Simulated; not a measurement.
# Metal on semiconductor: SiC/Zr, part 4 of 5

Wanted: barrier heights, local density of states and T(E) for SiC/Zr. The semiconductor is SiC zinc blende(111), undoped, with its far face capped by hydrogen, and the metal is Zr hcp(0001), in direct contact. After relaxation the nearest pair at the metal is Zr–Si at 3.08 Å, at a slant. The common net has a side of 3.097 Å, which strains the semiconductor by +0.0 % and the metal by -4.1 %, against typed lattice constants near PBE's. The first steps treat the bulk crystals alone.

PBE DFT, plane waves, PAW files (the session's first sound run).

So far. Step 4 (Relaxing the interfaces): The largest force component on a free atom ends at 0.032 eV/Å. At one or more of this run's solves the program warned of density in the dipole ramp over its bound, where dipole, forces and levels can be off. Step 5 (T(E) from the semiconductor into the metal, atomic …): The semiconductor's channels close between -1.00 and +0.45 eV. In the worse lead the potential repeats within 17 meV, which the program lets pass.

## 6. The contact's transmission, atomic planes in the barrier 10, gap between the electrodes 15.2 Å

Level of this step: PBE DFT, plane waves, PAW files; ballistic transmission by layer matching between semi-infinite leads.

System of this step: SiC/Zr. The cell holds 37 atoms: 12 C, 12 Si, 12 Zr and 1 H. Its edges and angles: a = 3.097 Å, b = 3.097 Å, c = 75.709 Å, α = 90.0°, β = 90.0°, γ = 120.0°. Regions: left electrode, 14 atoms (7 C and 7 Si); barrier, 10 atoms (5 C and 5 Si); right electrode, 12 atoms (12 Zr). Vacuum lies along c.

More semiconductor under the metal, by copies of a relaxed pair of planes.

input.yaml

```yaml
crystal:
  lattice:
    - [3.097, 0.0, 0.0]
    - [-1.5485, 2.6820806755, 0.0]
    - [0.0, 0.0, 75.709169564]
  atoms:
    - { symbol: C, position: [0.66666667, 0.33333333, 0.1069883615] }
    - { symbol: Si, position: [0.0, 0.0, 0.1153375395] }
    - { symbol: C, position: [0.0, 0.0, 0.1403881788] }
    - { symbol: Si, position: [0.33333333, 0.66666667, 0.1487373568] }
    - { symbol: C, position: [0.33333333, 0.66666667, 0.1737879961] }
    - { symbol: Si, position: [0.66666667, 0.33333333, 0.1821371741] }
    - { symbol: C, position: [0.66666667, 0.33333333, 0.2071878134] }
    - { symbol: Si, position: [0.0, 0.0, 0.2155369914] }
    - { symbol: C, position: [0.0, 0.0, 0.2405876307] }
    - { symbol: Si, position: [0.33333333, 0.66666667, 0.2489368087] }
    - { symbol: C, position: [0.33333333, 0.66666667, 0.273987448] }
    - { symbol: Si, position: [0.66666667, 0.33333333, 0.282336626] }
    - { symbol: C, position: [0.66666667, 0.33333333, 0.3073825854] }
    - { symbol: Si, position: [0.0, 0.0, 0.31572933] }
    - { symbol: C, position: [0.0, 0.0, 0.3408036345] }
    - { symbol: Si, position: [0.33333333, 0.66666667, 0.3491453722] }
    - { symbol: C, position: [0.33333333, 0.66666667, 0.3742113812] }
    - { symbol: Si, position: [0.66666667, 0.33333333, 0.3825413208] }
    - { symbol: C, position: [0.66666667, 0.33333333, 0.4076038986] }
    - { symbol: Si, position: [0.0, 0.0, 0.4159338382] }
    - { symbol: C, position: [0.0, 0.0, 0.440996416] }
    - { symbol: Si, position: [0.33333333, 0.66666667, 0.4493263556] }
    - { symbol: C, position: [0.33333333, 0.66666667, 0.4743889334] }
    - { symbol: Si, position: [0.66666667, 0.33333333, 0.4833582143] }
    - { symbol: Zr, position: [0.0, 0.0, 0.5165217392] }
    - { symbol: Zr, position: [0.33333333, 0.66666667, 0.5509758078] }
    - { symbol: Zr, position: [0.0, 0.0, 0.5867070721] }
    - { symbol: Zr, position: [0.33333333, 0.66666667, 0.6223552777] }
    - { symbol: Zr, position: [0.0, 0.0, 0.6580034833] }
    - { symbol: Zr, position: [0.33333333, 0.66666667, 0.6936516888] }
    - { symbol: Zr, position: [0.0, 0.0, 0.7292998944] }
    - { symbol: Zr, position: [0.33333333, 0.66666667, 0.7649480999] }
    - { symbol: Zr, position: [0.0, 0.0, 0.8005963055] }
    - { symbol: Zr, position: [0.33333333, 0.66666667, 0.8362445111] }
    - { symbol: Zr, position: [0.0, 0.0, 0.8718927166] }
    - { symbol: Zr, position: [0.33333333, 0.66666667, 0.9075409222] }
    - { symbol: H, position: [0.66666667, 0.33333333, 0.0924590778] }
kpoints:
  mp_grid: { grid: [12, 12, 1] }
scf:
  occupations: { method: fermi_dirac, width: 0.1 }
  max_iter: 150
hamiltonian:
  xc: pbe
efield:
  axis: 3
  dipole_correction: true
output:
  transmission:
    kmesh: [18, 18]
    e_range: [-2.5, 2.5]
    de: 0.05
    leads: [[5, 7], [30, 32]]
  dos: { projected: true, e_range: [-6, 5], de: 0.05 }
  write_potential: true
  write_density: true
  volumetric_format: npy
```

Command:

```bash
dft run input.yaml --threads 8 --pin off --max-ram 16384MiB --backend cpu --events-out ev --progress --plain --runs-dir out
```

Numbers of over 12 decimals in the logs are rounded to 6 here.

The log of the run:

```text
[...]
Crystal: 37 atoms, lattice volume = 628.871 Å³
Basis set: ecut = 420 eV, 12253 PW (Γ)
Bands: 158, of which v1, the nominal top of the filled ones, is band 121 counted from 1 (120 counted from 0)
Symmetry: 6 space group operations
[...]
k-points: 19 of 144 (time reversal used)
[...]
SCF iter   1: F=—  HF=-60866.482036 eV  |F-HF|=—  |Δ(HF+E_count)|=         —  Δρ=6.28e-3  dr2=6.38e1  ethr=1.77e-3  p=-0.050 e·Å  D=-1.43e-2 V/Å  ΔV_dip=1.09 eV  dr2_dipole=2.68e1  V_vac-E_F(+/−)=4.08/3.22 eV  ⟨swp⟩=10.3  Hψ=16224  notcnv=0  defer=40
[...]
SCF iter  19: F=-60866.289702 eV  HF=-60866.289702 eV  |F-HF|=2.15e-8  |Δ(HF+E_count)|=   4.43e-9  Δρ=1.31e-6  dr2=3.75e-8  ethr=4.15e-11  p=-0.042 e·Å  D=-1.21e-2 V/Å  ΔV_dip=0.91 eV  dr2_dipole=4.97e-9  V_vac-E_F(+/−)=3.97/3.28 eV  ⟨swp⟩=3.4  Hψ=5401  notcnv=0
[...]
SCF 1 converged in 19 iterations: F = -60866.289702 eV  dr2 = 3.75e-8
[...]
transmission: 241 of 2405 steps passed
transmission: 481 of 2405 steps passed
[...]
transmission: 2405 of 2405 steps passed
[...]
SCF converged after 19 iterations
Free energy (F): -60866.289702 eV
[...]
Internal energy: -60865.790443 eV  (E = F + TS)
E sigma→0 (E₀):  -60866.040073 eV
Entropy (-TS):   -0.499259 eV (-13.493 meV/atom)
Fermi energy:    9.737094 eV
Dipole field:    D = -0.012110 V/Å  (p = -0.042087 e·Å, saw-weighted, corrected)
Work function:   Φ+ = 3.9678 eV (in doubt: plateau slope 1.4e0 eV/Å)   Φ− = 3.2801 eV (in doubt: plateau slope 1.8e-2 eV/Å)
[...]
--- Band table (eV; the first three rows and the last of 19) ---
  k-point 0: bands = [... 117 lower, 10.0320, 10.0827, 10.2647, 10.3960, 10.7682, 10.7682, 10.7805, 10.7805, ... 33 higher]
  k-point 1: bands = [... 117 lower, 9.9729, 10.0070, 10.0309, 10.1083, 10.5148, 10.5404, 10.5661, 10.6128, ... 33 higher]
  k-point 2: bands = [... 117 lower, 9.6956, 9.7385, 9.7987, 9.8469, 9.9964, 10.0613, 10.1851, 10.2435, ... 33 higher]
  k-point 18: bands = [... 117 lower, 8.8855, 8.9362, 9.1558, 9.8399, 9.8461, 9.8546, 9.8562, 9.8675, ... 33 higher]
--- Transmission ---
  basis      : 73 plane waves across, 65 finite elements along
  points     : 37, standing for a mesh of 18 x 18
[...]
channels       : 0.000000e0 a spin
[...]
slowest decay  : 0.1651 /Å at (0.5000, 0.0000)
[...]
channels       : 6.820988e-1 a spin
[...]
slowest decay  : 0.0019 /Å at (0.1111, 0.1111)
  junction   : crystal 0 to crystal 1, 22.01 to 53.17 Å
    transmission   : 0.000000e0 a spin
[...]
```

Wall time 6.2 min (8 threads of Intel Xeon at 2.10GHz (Emerald Rapids), shared host); peak memory 4.7 GiB.

Numbers from this step:

```yaml
free_energy: -60866.2897 eV
fermi_energy: 9.737 eV
potential_step_in_the_lower_lead: 6.1 meV
```

One spin. Table of transmission, zone mean by energy, zero at the Fermi level:

| energy (eV) | transmission, zone mean |
| --- | --- |
| -2.50 | 0.510 |
| -2.35 | 0.436 |
| -2.20 | 0.448 |
| -2.15 | 0.437 |
| -2.00 | 0.279 |
| -1.80 | 0.125 |
| -1.65 | 0.0785 |
| -1.45 | 0.0103 |
| -1.30 | 0 |
| -1.10 | 0 |
| -0.95 | 0 |
| -0.80 | 0 |
| -0.60 | 0 |
| -0.45 | 0 |
| -0.25 | 0 |
| -0.10 | 0 |
| 0.00 | 0 |
| 0.10 | 0 |
| 0.25 | 0 |
| 0.45 | 0.00754 |
| 0.60 | 0.0260 |
| 0.70 | 0.0601 |
| 0.80 | 0.0173 |
| 0.95 | 0.0655 |
| 1.10 | 0.101 |
| 1.30 | 0.143 |
| 1.45 | 0.145 |
| 1.55 | 0.154 |
| 1.65 | 0.136 |
| 1.80 | 0.127 |
| 2.00 | 0.119 |
| 2.15 | 0.100 |
| 2.35 | 0.0832 |
| 2.50 | 0.0963 |

One spin. Table of open channels, zone mean by energy, zero at the Fermi level:

| energy (eV) | lower lead | upper lead |
| --- | --- | --- |
| -2.400 | 1.41 | 0.833 |
| -2.200 | 1.32 | 0.843 |
| -2.000 | 1.05 | 0.75 |
| -1.800 | 0.75 | 0.590 |
| -1.600 | 0.583 | 0.515 |
| -1.400 | 0.435 | 0.645 |
| -1.200 | 0.269 | 0.806 |
| -1.000 | 0.0648 | 0.917 |
| -0.800 | 0 | 1.18 |
| -0.600 | 0 | 1.32 |
| -0.400 | 0 | 0.917 |
| -0.200 | 0 | 0.682 |
| 0.000 | 0 | 0.682 |
| 0.200 | 0 | 1.13 |
| 0.400 | 0 | 1.21 |
| 0.600 | 0.0278 | 1.16 |
| 0.800 | 0.0648 | 1.10 |
| 1.000 | 0.120 | 0.880 |
| 1.200 | 0.176 | 0.858 |
| 1.400 | 0.213 | 1.02 |
| 1.600 | 0.306 | 0.997 |
| 1.800 | 0.343 | 1.13 |
| 2.000 | 0.398 | 1.29 |
| 2.200 | 0.528 | 1.20 |
| 2.400 | 0.602 | 1.13 |

Projected DOS an atom over height of the atomic layer and energy from the Fermi level. Layers: H C Si C Si C Si C Si C Si C Si C Si C Si C Si C Si C Si C Si Zr Zr Zr Zr Zr Zr Zr Zr Zr Zr Zr Zr; projections on atoms miss part of the total, and the computed bands can run out at the top of the range; a column is the mean of 3 neighbouring layers, the last of those left over.

Ten even steps from '0' (0.00 states/eV) to '9' (2.03 states/eV), each cell a mean:
```
0000000034446
0000000024445
0000000035556
0000000046665
0000000045555
0000000057778
0000000058879
0000000024449
0000000045557
0000000046677
0001000146665
0111111134444
1212121256665
1323232245554
1212222223332
1322222211111
1323232210000
1222222210000
1212121200000
1111111200000
1111111200000
1111111100000
```
Columns: height of the atomic layer (Å) from 7.94 to 68.7 (not evenly spaced); rows upwards: energy from the Fermi level (eV) from -6 to 3.05.

The semiconductor's channels close between -1.00 and +0.45 eV. In the worse lead the potential repeats within 17 meV, which the program lets pass. At one or more of this run's solves the program warned of density in the dipole ramp over its bound, where dipole, forces and levels can be off.

## 7. The first cell with another functional

This step: PBEsol DFT, plane waves, PAW files; ballistic transmission by layer matching between semi-infinite leads.

System of this step: SiC/Zr. The cell holds 33 atoms: 10 C, 10 Si, 12 Zr and 1 H. Cell: a = 3.097 Å, b = 3.097 Å, c = 70.653 Å, α = 90.0°, β = 90.0°, γ = 120.0°. Regions: left electrode, 14 atoms (7 C and 7 Si); barrier, 6 atoms (3 C and 3 Si); right electrode, 12 atoms (12 Zr). Vacuum lies along c.

The first cell is run again with another functional of like gap, which tests the alignment more than the gap.

input.yaml

```yaml
crystal:
  lattice:
    - [3.097, 0.0, 0.0]
    - [-1.5485, 2.6820806755, 0.0]
    - [0.0, 0.0, 70.6529300386]
  atoms:
    - { symbol: C, position: [0.66666667, 0.33333333, 0.1146449269] }
    - { symbol: Si, position: [0.0, 0.0, 0.1235916094] }
    - { symbol: C, position: [0.0, 0.0, 0.1504349844] }
    - { symbol: Si, position: [0.33333333, 0.66666667, 0.159381667] }
    - { symbol: C, position: [0.33333333, 0.66666667, 0.186225042] }
    - { symbol: Si, position: [0.66666667, 0.33333333, 0.1951717245] }
    - { symbol: C, position: [0.66666667, 0.33333333, 0.2220150995] }
    - { symbol: Si, position: [0.0, 0.0, 0.2309617821] }
    - { symbol: C, position: [0.0, 0.0, 0.2578051571] }
    - { symbol: Si, position: [0.33333333, 0.66666667, 0.2667518396] }
    - { symbol: C, position: [0.33333333, 0.66666667, 0.2935952146] }
    - { symbol: Si, position: [0.66666667, 0.33333333, 0.3025418971] }
    - { symbol: C, position: [0.66666667, 0.33333333, 0.3293802574] }
    - { symbol: Si, position: [0.0, 0.0, 0.3383243323] }
    - { symbol: C, position: [0.0, 0.0, 0.3651930662] }
    - { symbol: Si, position: [0.33333333, 0.66666667, 0.3741317759] }
    - { symbol: C, position: [0.33333333, 0.66666667, 0.4009916205] }
    - { symbol: Si, position: [0.66666667, 0.33333333, 0.4099176879] }
    - { symbol: C, position: [0.66666667, 0.33333333, 0.4367738557] }
    - { symbol: Si, position: [0.0, 0.0, 0.4463850184] }
    - { symbol: Zr, position: [0.33333333, 0.66666667, 0.4819218735] }
    - { symbol: Zr, position: [0.66666667, 0.33333333, 0.5188416293] }
    - { symbol: Zr, position: [0.33333333, 0.66666667, 0.5571299826] }
    - { symbol: Zr, position: [0.66666667, 0.33333333, 0.5953293331] }
    - { symbol: Zr, position: [0.33333333, 0.66666667, 0.6335286836] }
    - { symbol: Zr, position: [0.66666667, 0.33333333, 0.6717280342] }
    - { symbol: Zr, position: [0.33333333, 0.66666667, 0.7099273847] }
    - { symbol: Zr, position: [0.66666667, 0.33333333, 0.7481267352] }
    - { symbol: Zr, position: [0.33333333, 0.66666667, 0.7863260857] }
    - { symbol: Zr, position: [0.66666667, 0.33333333, 0.8245254362] }
    - { symbol: Zr, position: [0.33333333, 0.66666667, 0.8627247867] }
    - { symbol: Zr, position: [0.66666667, 0.33333333, 0.9009241372] }
    - { symbol: H, position: [0.66666667, 0.33333333, 0.0990758628] }
kpoints:
  mp_grid: { grid: [12, 12, 1] }
scf:
  occupations: { method: fermi_dirac, width: 0.1 }
  max_iter: 150
hamiltonian:
  xc: pbesol
efield:
  axis: 3
  dipole_correction: true
output:
  transmission:
    kmesh: [18, 18]
    e_range: [-2.5, 2.5]
    de: 0.05
    leads: [[5, 7], [26, 28]]
  dos: { projected: true, e_range: [-6, 5], de: 0.05 }
  write_potential: true
  write_density: true
  volumetric_format: npy
```

The log of the run:

```text
[...]
Crystal: 33 atoms, lattice volume = 586.872 Å³
Basis set: ecut = 420 eV, 11421 PW (Γ)
Bands: 146, of which v1, the nominal top of the filled ones, is band 113 counted from 1 (112 counted from 0)
Symmetry: 6 space group operations
[...]
k-points: 19 of 144 (time reversal used)
[...]
SCF iter   1: F=—  HF=-58245.021264 eV  |F-HF|=—  |Δ(HF+E_count)|=         —  Δρ=8.02e-3  dr2=4.42e1  ethr=1.77e-3  p=-0.062 e·Å  D=-1.91e-2 V/Å  ΔV_dip=1.35 eV  dr2_dipole=1.35e1  V_vac-E_F(+/−)=4.40/3.15 eV  ⟨swp⟩=10.2  Hψ=14901  notcnv=0  defer=19
[...]
SCF iter  25: F=-58244.792840 eV  HF=-58244.792840 eV  |F-HF|=1.03e-7  |Δ(HF+E_count)|=   1.30e-6  Δρ=2.74e-6  dr2=9.33e-8  ethr=4.44e-11  p=-0.047 e·Å  D=-1.44e-2 V/Å  ΔV_dip=1.02 eV  dr2_dipole=6.07e-8  V_vac-E_F(+/−)=4.20/3.29 eV  ⟨swp⟩=18.4  Hψ=11157  notcnv=0
[...]
SCF 1 converged in 25 iterations: F = -58244.792840 eV  dr2 = 9.33e-8
[...]
transmission: 223 of 2220 steps passed
transmission: 445 of 2220 steps passed
[...]
transmission: 2220 of 2220 steps passed
[...]
SCF converged after 25 iterations
Free energy (F): -58244.792840 eV
[...]
Internal energy: -58244.289111 eV  (E = F + TS)
E sigma→0 (E₀):  -58244.540975 eV
Entropy (-TS):   -0.503730 eV (-15.265 meV/atom)
Fermi energy:    9.593618 eV
Dipole field:    D = -0.014578 V/Å  (p = -0.047281 e·Å, saw-weighted, corrected)
Work function:   Φ+ = 4.2078 eV (in doubt: plateau slope 6.9e-1 eV/Å)   Φ− = 3.2841 eV
[...]
--- Band table (eV; the first three rows and the last of 19) ---
  k-point 0: bands = [... 109 lower, 9.8899, 9.9478, 10.1364, 10.2688, 10.6225, 10.6225, 10.6341, 10.6341, ... 29 higher]
  k-point 1: bands = [... 109 lower, 9.8325, 9.8637, 9.8902, 9.9783, 10.3693, 10.3943, 10.4208, 10.4669, ... 29 higher]
  k-point 2: bands = [... 109 lower, 9.5513, 9.5913, 9.6507, 9.6999, 9.8524, 9.9156, 10.0394, 10.0996, ... 29 higher]
  k-point 18: bands = [... 109 lower, 8.7451, 8.7941, 9.0169, 9.6978, 9.7111, 9.7214, 9.7231, 9.7292, ... 29 higher]
--- Transmission ---
  basis      : 73 plane waves across, 60 finite elements along
  points     : 37, standing for a mesh of 18 x 18
[...]
channels       : 0.000000e0 a spin
[...]
slowest decay  : 0.1516 /Å at (0.5000, 0.0000)
[...]
channels       : 6.820988e-1 a spin
[...]
slowest decay  : 0.0034 /Å at (0.1111, 0.1111)
  junction   : crystal 0 to crystal 1, 19.48 to 48.11 Å
    transmission   : 0.000000e0 a spin
[...]
```

The job ended after 5 min (8 threads; peak memory 4.2 GiB; 20 min of CPU time).

Numbers from this step:

| Item | Value |
| --- | --- |
| free energy | -58244.7928 eV |
| Fermi energy | 9.594 eV |
| potential step in the lower lead | 4.3 meV |
| potential step in the upper lead | 16.6 meV |

One spin. Table of transmission, zone mean by energy, zero at the Fermi level:

| energy (eV) | transmission, zone mean |
| --- | --- |
| -2.50 | 0.506 |
| -2.35 | 0.449 |
| -2.25 | 0.434 |
| -2.20 | 0.454 |
| -2.10 | 0.406 |
| -1.95 | 0.297 |
| -1.80 | 0.129 |
| -1.70 | 0.0943 |
| -1.55 | 0.0125 |
| -1.40 | 0.0201 |
| -1.30 | 0.00145 |
| -1.15 | 0.00192 |
| -1.00 | 0 |
| -0.90 | 0 |
| -0.75 | 0 |
| -0.60 | 0 |
| -0.45 | 0 |
| -0.35 | 0 |
| -0.20 | 0 |
| -0.05 | 0 |
| 0.00 | 0 |
| 0.05 | 0 |
| 0.20 | 0 |
| 0.35 | 0 |
| 0.45 | 0.00872 |
| 0.60 | 0.0557 |
| 0.65 | 0.0620 |
| 0.75 | 0.0436 |
| 0.90 | 0.0460 |
| 1.00 | 0.0459 |
| 1.15 | 0.112 |
| 1.30 | 0.147 |
| 1.40 | 0.150 |
| 1.55 | 0.162 |
| 1.70 | 0.139 |
| 1.80 | 0.133 |
| 1.95 | 0.134 |
| 2.10 | 0.110 |
| 2.25 | 0.0966 |
| 2.35 | 0.0956 |
| 2.50 | 0.103 |

One spin. Open channels, zone mean against energy, zero at the Fermi level:

| energy (eV) | lower lead | upper lead |
| --- | --- | --- |
| -2.400 | 1.47 | 0.833 |
| -2.200 | 1.35 | 0.843 |
| -2.000 | 1.13 | 0.731 |
| -1.800 | 0.824 | 0.627 |
| -1.600 | 0.620 | 0.515 |
| -1.400 | 0.435 | 0.645 |
| -1.200 | 0.287 | 0.806 |
| -1.000 | 0.120 | 0.972 |
| -0.800 | 0 | 1.18 |
| -0.600 | 0 | 1.32 |
| -0.400 | 0 | 0.935 |
| -0.200 | 0 | 0.682 |
| 0.000 | 0 | 0.682 |
| 0.200 | 0 | 1.13 |
| 0.400 | 0.00926 | 1.17 |
| 0.600 | 0.0648 | 1.16 |
| 0.800 | 0.0648 | 1.08 |
| 1.000 | 0.139 | 0.880 |
| 1.200 | 0.176 | 0.830 |
| 1.400 | 0.213 | 1.05 |
| 1.600 | 0.306 | 0.997 |
| 1.800 | 0.343 | 1.13 |
| 2.000 | 0.472 | 1.33 |
| 2.200 | 0.528 | 1.20 |
| 2.400 | 0.602 | 1.13 |

Projected DOS an atom over height of the atomic layer and energy from the Fermi level. Layers: H C Si C Si C Si C Si C Si C Si C Si C Si C Si C Si Zr Zr Zr Zr Zr Zr Zr Zr Zr Zr Zr Zr; projections on atoms miss part of the total, and the computed bands can run out at the top of the range; a column is the mean of 3 neighbouring layers, the last of those left over.

Ten even steps from '_' (0.00 states/eV) to '@' (1.70 states/eV), each cell a mean:
```
______________======++
______________==++==++
______________******##
______________####****
______________######**
______________@@@@@@@@
______________@@@@@@@@
______________======##
____________..%%%%####
______________######%%
__..__..__....**####**
..::..::..::..++******
..--::--::--::########
::--::--::--::********
..--::--::--::======--
::--::--::--::..::::..
..----------::........
..--::--::--::________
..::::::::::::________
..::..::..::::________
::....::..::::________
::....::..::..________
```
Columns: height of the atomic layer (Å) from 7.94 to 61.0 (not evenly spaced); rows upwards: energy from the Fermi level (eV) from -6 to 2.9.

The semiconductor's channels close between -0.95 and +0.35 eV. In the worse lead the potential repeats within 17 meV, which the program lets pass. At one or more of this run's solves the program warned of density in the dipole ramp over its bound, where dipole, forces and levels can be off.

(Continued in part 5 of 5.)

[Logs are printed without paths, hosts, clocks, repeated set-up lines and the standing remarks that a program may print on its own settings, such as how far it seeks lower states.]

[Hosts, paths, dates, database ids (printed as entryN), source tags and the programs' standing remarks are cut or masked in the printed files.]
